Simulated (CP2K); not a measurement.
# Core excitations of sulfur tetrafluoride, part 2 of 3

Where do the core excitations of sulfur tetrafluoride lie (S L₂,₃ and F K edges), and which settings decide that?

CP2K 2026.2; core excitations of sulfur tetrafluoride by linear-response TDDFT with core-valence separation.

So far. Step 2 (Geometry): The optimisation converged. Bond lengths (Å): F1–S2 1.692, S2–F3 1.692, S2–F4 1.579, S2–F5 1.579. Step 4 (GW2X correction, S L₂,₃ edge): The lowest line over the strength cut lies at 168.62 eV, against 165.83 eV (PBEh(45%), aug-cc-pVTZ).

## Step 5: F K edge, PBEh(45%), aug-cc-pVTZ

Level of this step: core excitations by linear-response TDDFT with core-valence separation, all-electron GAPW, PBEh(45%) (CP2K).

One atom of each bonding pattern is excited: F1 (bonded to S), counted 2 times and F4 (bonded to S), counted 2 times.

File run.inp:

```
&GLOBAL
  PROJECT mol
  RUN_TYPE ENERGY
  PRINT_LEVEL LOW
  PREFERRED_DIAG_LIBRARY SCALAPACK
&END GLOBAL
&FORCE_EVAL
  &DFT
    BASIS_SET_FILE_NAME EMSL_BASIS_SETS
    POTENTIAL_FILE_NAME POTENTIAL
    AUTO_BASIS RI_XAS MEDIUM
    CHARGE 0
    &MGRID
      CUTOFF 300
      REL_CUTOFF 50
      NGRIDS 5
    &END MGRID
    &QS
      METHOD GAPW
    &END QS
    &POISSON
      PERIODIC NONE
      PSOLVER WAVELET
    &END POISSON
    &SCF
      SCF_GUESS ATOMIC
      EPS_SCF 1.0E-07
      MAX_SCF 60
    &END SCF
    &XC
      &XC_FUNCTIONAL
        &HYB_GGA_XC_PBEH
          _BETA 0.45
        &END HYB_GGA_XC_PBEH
      &END XC_FUNCTIONAL
      &HF
        FRACTION 0.45
        &MEMORY
          MAX_MEMORY 3000
        &END MEMORY
      &END HF
    &END XC
    &XAS_TDP
      &DONOR_STATES
        DEFINE_EXCITED BY_INDEX
        ATOM_LIST 1 4
        STATE_TYPES 1s 1s
        N_SEARCH 9
        LOCALIZE
      &END DONOR_STATES
      TAMM_DANCOFF T
      N_EXCITED 30
      GRID F 150 200
      &KERNEL
        RI_REGION 3
        &XC_FUNCTIONAL
          &HYB_GGA_XC_PBEH
            _BETA 0.45
          &END HYB_GGA_XC_PBEH
        &END XC_FUNCTIONAL
        &EXACT_EXCHANGE
          FRACTION 0.45
        &END EXACT_EXCHANGE
      &END KERNEL
    &END XAS_TDP
    &LOCALIZE
    &END LOCALIZE
  &END DFT
  &SUBSYS
    &CELL
      ABC 12 12 12
      PERIODIC NONE
    &END CELL
    &TOPOLOGY
      &CENTER_COORDINATES
      &END CENTER_COORDINATES
    &END TOPOLOGY
    &COORD
      F    -0.369523   -0.000906    1.690590
      S    -0.440119    0.000010   -0.000087
      F    -0.369455    0.001179   -1.690718
      F     0.589733    1.197546    0.000428
      F     0.589364   -1.197829   -0.000212
    &END COORD
    &KIND F
      BASIS_SET aug-cc-pVTZ
      POTENTIAL ALL
    &END KIND
    &KIND S
      BASIS_SET aug-cc-pVTZ
      POTENTIAL ALL
    &END KIND
  &END SUBSYS
&END FORCE_EVAL
```

On the command line:

```sh
> OMP_NUM_THREADS=2 cp2k.psmp -i run.inp -o run.out
```

Numbers of over 12 decimals in the logs are rounded to 6 here.

Output:

```text
 [... SCF ...]
 Total energy:                                              -797.188109
 [...]
  # Start of calculations for donor state of type 1s for atom   1 of kind F
    The following localized MO(s) have been associated with the donor state(s)
    based on the overlap with the components of a minimal STO basis:
                                             Spin   MO index     overlap(sum)
                                                1          5          0.99951
[...]
Mulliken population analysis retricted to the associated MO(s) yields:
                                                  Spin  MO index     charge
                                                     1         3      1.000
    Calculations done:
    First singlet XAS excitation energy (eV):                680.836489
  !===========================================================================!
  !     End of TDDFPT driven X-rays absorption spectroscopy calculations      !
  !===========================================================================!
 ENERGY| Total FORCE_EVAL ( QS ) energy [hartree]           -797.188109
```

Elapsed: 93 s, on 2 threads of Arm Neoverse V1, shared host; peak memory 3.1 GiB.

234 basis functions. The leading line of an atom is its first one with 35 % of the strongest within 2.5 eV of its lowest line over the strength cut. The first lines with a strength over 0.0015, states within 0.01 eV together:

```
                     atom  energy (eV)  states  strength, one atom
F1 (bonded to S), 2 alike       680.27       1              0.0071
                                681.10       1              0.0333
                                683.43       1              0.0063
                                684.32       1              0.0031
                                687.43       2              0.0111
                                687.57       1              0.0017
                                689.64       2              0.0087
F4 (bonded to S), 2 alike       680.84       1              0.0351
                                683.64       1              0.0155
                                686.16       1              0.0060
                                686.51       1              0.0023
                                689.23       1              0.0017
                                689.41       1              0.0070
                                689.77       1              0.0050
```

On this uncorrected scale the thresholds (GW2X ionisation energy less its shift, from the run below) lie at F1 685.8 and F4 688.0 eV; lines above them are discretised continuum.

Broadened with Gaussians of full width 0.5 eV, alike atoms added (oscillator strength per eV; rows of zeros left out):

```csv
E (eV),sum,F1,F4
679.75,0.001,0.001,0.000
680.00,0.012,0.012,0.000
680.25,0.030,0.026,0.003
680.50,0.055,0.017,0.038
680.75,0.155,0.034,0.121
681.00,0.208,0.111,0.098
681.25,0.119,0.099,0.020
681.50,0.023,0.022,0.001
681.75,0.001,0.001,0.000
683.00,0.004,0.003,0.001
683.25,0.028,0.016,0.011
683.50,0.069,0.022,0.047
683.75,0.058,0.008,0.050
684.00,0.018,0.004,0.014
684.25,0.012,0.011,0.001
684.50,0.008,0.008,0.000
684.75,0.002,0.002,0.000
685.00,0.001,0.001,0.000
685.25,0.006,0.006,0.000
685.50,0.009,0.009,0.000
685.75,0.011,0.008,0.004
686.00,0.021,0.004,0.017
686.25,0.025,0.001,0.024
686.50,0.015,0.000,0.015
686.75,0.006,0.001,0.005
687.00,0.009,0.008,0.001
687.25,0.037,0.035,0.002
687.50,0.053,0.048,0.006
687.75,0.024,0.019,0.005
688.00,0.004,0.002,0.002
688.25,0.001,0.000,0.001
688.75,0.001,0.000,0.001
689.00,0.009,0.001,0.008
689.25,0.033,0.006,0.027
689.50,0.062,0.027,0.035
689.75,0.058,0.031,0.027
690.00,0.023,0.012,0.011
690.25,0.012,0.011,0.002
690.50,0.012,0.012,0.000
690.75,0.004,0.004,0.000
691.00,0.006,0.006,0.000
691.25,0.019,0.018,0.002
691.50,0.024,0.020,0.004
691.75,0.022,0.010,0.012
692.00,0.023,0.002,0.021
692.25,0.016,0.000,0.016
692.50,0.007,0.001,0.006
692.75,0.009,0.004,0.005
693.00,0.034,0.005,0.029
693.25,0.058,0.002,0.056
693.50,0.031,0.001,0.031
693.75,0.007,0.002,0.005
694.00,0.005,0.003,0.001
```

## Step 6: GW2X correction, F K edge

Changed: GW2X switched on. The orbitals of the earlier run with this functional and basis are copied in, so most of the SCF is skipped.

run.inp, as its differences from that of step 5:

```diff
@@ -25,3 +25,3 @@
     &SCF
-      SCF_GUESS ATOMIC
+      SCF_GUESS RESTART
       EPS_SCF 1.0E-07
@@ -64,2 +64,4 @@
       &END KERNEL
+      &GW2X
+      &END GW2X
     &END XAS_TDP
```

Output:

```text
 [... SCF ...]
 Total energy:                                              -797.188109
 [...]
  # Start of calculations for donor state of type 1s for atom   1 of kind F
    The following localized MO(s) have been associated with the donor state(s)
    based on the overlap with the components of a minimal STO basis:
                                             Spin   MO index     overlap(sum)
                                                1          5          0.99951
[...]
4                        0.000060
      Final GW2X shift for this donor MO (eV):   3.928494
    Calculations done:
    First singlet XAS excitation energy (eV):                684.764984
    Ionization potentials for XPS (GW2X):                    691.955673
  !===========================================================================!
  !     End of TDDFPT driven X-rays absorption spectroscopy calculations      !
  !===========================================================================!
 ENERGY| Total FORCE_EVAL ( QS ) energy [hartree]           -795.338757
```

Run time: 47 s. Hardware: 2 threads; peak memory 3.4 GiB.

The closing ENERGY line (-795.339 Ha) differs from the SCF total energy (-797.188 Ha); it is printed after the GW2X step and isn't used here.

Against PBEh(45%) in aug-cc-pVTZ, the leading lines move by +3.29 eV (F1, to 684.39) and +3.92 eV (F4, to 684.76).

| atom | GW2X shift (eV) | core ionisation energy (eV) | leading line (eV) | term value (eV) |
| --- | --- | --- | --- | --- |
| F1 | 3.29 | 689.05 | 684.39 | 4.66 |
| F4 | 3.93 | 691.96 | 684.76 | 7.20 |

## Step 7: Another functional, S L₂,₃ edge

Changed: functional from PBEh(45%) to PBEh(60%).

File run.inp:

```
&GLOBAL
  PROJECT mol
  RUN_TYPE ENERGY
  PRINT_LEVEL LOW
  PREFERRED_DIAG_LIBRARY SCALAPACK
&END GLOBAL
&FORCE_EVAL
  &DFT
    BASIS_SET_FILE_NAME EMSL_BASIS_SETS
    POTENTIAL_FILE_NAME POTENTIAL
    AUTO_BASIS RI_XAS MEDIUM
    CHARGE 0
    &MGRID
      CUTOFF 300
      REL_CUTOFF 50
      NGRIDS 5
    &END MGRID
    &QS
      METHOD GAPW
    &END QS
    &POISSON
      PERIODIC NONE
      PSOLVER WAVELET
    &END POISSON
    &SCF
      SCF_GUESS ATOMIC
      EPS_SCF 1.0E-07
      MAX_SCF 60
    &END SCF
    &RELATIVISTIC
      METHOD ZORA
      ZORA_TYPE MP
      TRANSFORMATION ATOM
    &END RELATIVISTIC
    &XC
      &XC_FUNCTIONAL
        &HYB_GGA_XC_PBEH
          _BETA 0.60
        &END HYB_GGA_XC_PBEH
      &END XC_FUNCTIONAL
      &HF
        FRACTION 0.6
        &MEMORY
          MAX_MEMORY 3000
        &END MEMORY
      &END HF
    &END XC
    &XAS_TDP
      &DONOR_STATES
        DEFINE_EXCITED BY_INDEX
        ATOM_LIST 2
        STATE_TYPES 2p
        N_SEARCH 9
        LOCALIZE
      &END DONOR_STATES
      TAMM_DANCOFF T
      N_EXCITED 16
      EXCITATIONS RCS_SINGLET
      EXCITATIONS RCS_TRIPLET
      SOC
      GRID S 150 200
      &KERNEL
        RI_REGION 3
        &XC_FUNCTIONAL
          &HYB_GGA_XC_PBEH
            _BETA 0.60
          &END HYB_GGA_XC_PBEH
        &END XC_FUNCTIONAL
        &EXACT_EXCHANGE
          FRACTION 0.6
        &END EXACT_EXCHANGE
      &END KERNEL
    &END XAS_TDP
    &LOCALIZE
    &END LOCALIZE
  &END DFT
  &SUBSYS
    &CELL
      ABC 12 12 12
      PERIODIC NONE
    &END CELL
    &TOPOLOGY
      &CENTER_COORDINATES
      &END CENTER_COORDINATES
    &END TOPOLOGY
    &COORD
      F    -0.369523   -0.000906    1.690590
      S    -0.440119    0.000010   -0.000087
      F    -0.369455    0.001179   -1.690718
      F     0.589733    1.197546    0.000428
      F     0.589364   -1.197829   -0.000212
    &END COORD
    &KIND F
      BASIS_SET aug-cc-pVTZ
      POTENTIAL ALL
    &END KIND
    &KIND S
      BASIS_SET aug-cc-pVTZ
      POTENTIAL ALL
    &END KIND
  &END SUBSYS
&END FORCE_EVAL
```

Output:

```text
 [... SCF ...]
 Total energy:                                              -799.156943
 [...]
  # Start of calculations for donor state of type 2p for atom   2 of kind S
    The following localized MO(s) have been associated with the donor state(s)
    based on the overlap with the components of a minimal STO basis:
                                             Spin   MO index     overlap(sum)
                                                1          7          1.00471
[...]
1         9      1.006
    Calculations done:
    First singlet XAS excitation energy (eV):                168.771710
    First triplet XAS excitation energy (eV):                167.953074
    First SOC XAS excitation energy (eV):                    167.704328
  !===========================================================================!
  !     End of TDDFPT driven X-rays absorption spectroscopy calculations      !
  !===========================================================================!
 ENERGY| Total FORCE_EVAL ( QS ) energy [hartree]           -799.156943
```

Wall time 88 s (2 threads); peak memory 3 GiB.

The lowest line over the strength cut lies at 168.26 eV, against 165.83 eV (PBEh(45%), aug-cc-pVTZ).

## Step 8: Another basis, S L₂,₃ edge

Changed: basis from aug-cc-pVTZ to 6-311G**.

File run.inp:

```
&GLOBAL
  PROJECT mol
  RUN_TYPE ENERGY
  PRINT_LEVEL LOW
  PREFERRED_DIAG_LIBRARY SCALAPACK
&END GLOBAL
&FORCE_EVAL
  &DFT
    BASIS_SET_FILE_NAME EMSL_BASIS_SETS
    POTENTIAL_FILE_NAME POTENTIAL
    AUTO_BASIS RI_XAS MEDIUM
    CHARGE 0
    &MGRID
      CUTOFF 300
      REL_CUTOFF 50
      NGRIDS 5
    &END MGRID
    &QS
      METHOD GAPW
    &END QS
    &POISSON
      PERIODIC NONE
      PSOLVER WAVELET
    &END POISSON
    &SCF
      SCF_GUESS ATOMIC
      EPS_SCF 1.0E-07
      MAX_SCF 60
    &END SCF
    &RELATIVISTIC
      METHOD ZORA
      ZORA_TYPE MP
      TRANSFORMATION ATOM
    &END RELATIVISTIC
    &XC
      &XC_FUNCTIONAL
        &HYB_GGA_XC_PBEH
          _BETA 0.45
        &END HYB_GGA_XC_PBEH
      &END XC_FUNCTIONAL
      &HF
        FRACTION 0.45
        &MEMORY
          MAX_MEMORY 3000
        &END MEMORY
      &END HF
    &END XC
    &XAS_TDP
      &DONOR_STATES
        DEFINE_EXCITED BY_INDEX
        ATOM_LIST 2
        STATE_TYPES 2p
        N_SEARCH 9
        LOCALIZE
      &END DONOR_STATES
      TAMM_DANCOFF T
      N_EXCITED 16
      EXCITATIONS RCS_SINGLET
      EXCITATIONS RCS_TRIPLET
      SOC
      GRID S 150 200
      &KERNEL
        RI_REGION 3
        &XC_FUNCTIONAL
          &HYB_GGA_XC_PBEH
            _BETA 0.45
          &END HYB_GGA_XC_PBEH
        &END XC_FUNCTIONAL
        &EXACT_EXCHANGE
          FRACTION 0.45
        &END EXACT_EXCHANGE
      &END KERNEL
    &END XAS_TDP
    &LOCALIZE
    &END LOCALIZE
  &END DFT
  &SUBSYS
    &CELL
      ABC 12 12 12
      PERIODIC NONE
    &END CELL
    &TOPOLOGY
      &CENTER_COORDINATES
      &END CENTER_COORDINATES
    &END TOPOLOGY
    &COORD
      F    -0.369523   -0.000906    1.690590
      S    -0.440119    0.000010   -0.000087
      F    -0.369455    0.001179   -1.690718
      F     0.589733    1.197546    0.000428
      F     0.589364   -1.197829   -0.000212
    &END COORD
    &KIND F
      BASIS_SET 6-311G**
      POTENTIAL ALL
    &END KIND
    &KIND S
      BASIS_SET 6-311G**
      POTENTIAL ALL
    &END KIND
  &END SUBSYS
&END FORCE_EVAL
```

Output:

```text
 [... SCF ...]
 Total energy:                                              -799.136972
 [...]
  # Start of calculations for donor state of type 2p for atom   2 of kind S
    The following localized MO(s) have been associated with the donor state(s)
    based on the overlap with the components of a minimal STO basis:
                                             Spin   MO index     overlap(sum)
                                                1          7          0.99644
[...]
1         9      1.000
    Calculations done:
    First singlet XAS excitation energy (eV):                166.242447
    First triplet XAS excitation energy (eV):                165.638510
    First SOC XAS excitation energy (eV):                    165.350780
  !===========================================================================!
  !     End of TDDFPT driven X-rays absorption spectroscopy calculations      !
  !===========================================================================!
 ENERGY| Total FORCE_EVAL ( QS ) energy [hartree]           -799.136972
```

Elapsed: 33 s, on 2 threads; peak memory 1.1 GiB; 52 s of CPU time.

The lowest line over the strength cut lies at 165.78 eV, against 165.83 eV (PBEh(45%), aug-cc-pVTZ).

| atom | energy (eV) | states | strength, one atom |
| --- | --- | --- | --- |
| S2 (bonded to 4 F) | 165.78 | 1 | 0.0017 |
|  | 166.10 | 1 | 0.0015 |
|  | 166.81 | 1 | 0.0017 |
|  | 167.32 | 1 | 0.0053 |

(Part 2 of 3 ends here.)

[Banner, clock and machine lines of the logs are left out without a mark of their own.]

[Logs are printed without paths, hosts, clocks, repeated set-up lines and the standing remarks that a program may print on its own settings, such as how far it seeks lower states.]

[Hosts, paths, dates, database ids (printed as entryN), source tags and the programs' standing remarks are cut or masked in the printed files.]
